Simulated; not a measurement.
Computed results, one entry a study.

**A hypothetical structure for Li2AgO2**

The structure is monoclinic, space group C2/m (No. 12). Conventional cell: a = 6.288 Å, b = 2.966 Å, c = 5.667 Å, α = 90.00°, β = 102.19°, γ = 90.00°. Nearest to Ag lie 4 O at 2.17 Å. O has 4 Li at 1.94 to 2.00 Å and 2 Ag at 2.17 Å nearest. Nearest to Li lie 4 O at 1.94 to 2.00 Å. Farther neighbours and most contacts between anions are not listed.

| Item | Value |
| --- | --- |
| method | DFT, PBEsol, plane-wave PAW, files of the set soft_1, scalar-relativistic, no spin, cell and ions relaxed at zero pressure; PAW set soft_1 (and 1 further level or step) |
| program | unnamed code |
| settings of one run | cutoff 420 eV, 10×10×5 k-mesh, Fermi-Dirac occupations, smearing width 0.05 eV, PAW set soft 1 |
| cost | 2 runs, 27 s in all on 4 threads of Arm Neoverse V2, shared host (the runs of this entry) |
| notes | This run has no spin polarisation although its electron count is odd. Bands cross the Fermi level, so it is a metal or semimetal at this level. The electron count is odd, which forces that without spin polarisation or a larger cell. The runs have no spin, and magnetism wasn’t tested. |
| space group, relaxed | C2/m |
| conventional cell | a = 6.288, b = 2.966, c = 5.667 Å; α = 90.0°, β = 102.2°, γ = 90.0° |
| volume per atom | 10.33 Å³ (guess 11.33) |

Li2AgO2 relaxes to C2/m with a = 6.288, b = 2.966 and c = 5.667 Å. The guessed volume was 10 % too large.

[Hosts, paths, dates, database ids (printed as entryN), source tags and the programs' standing remarks are cut or masked in the printed files.]
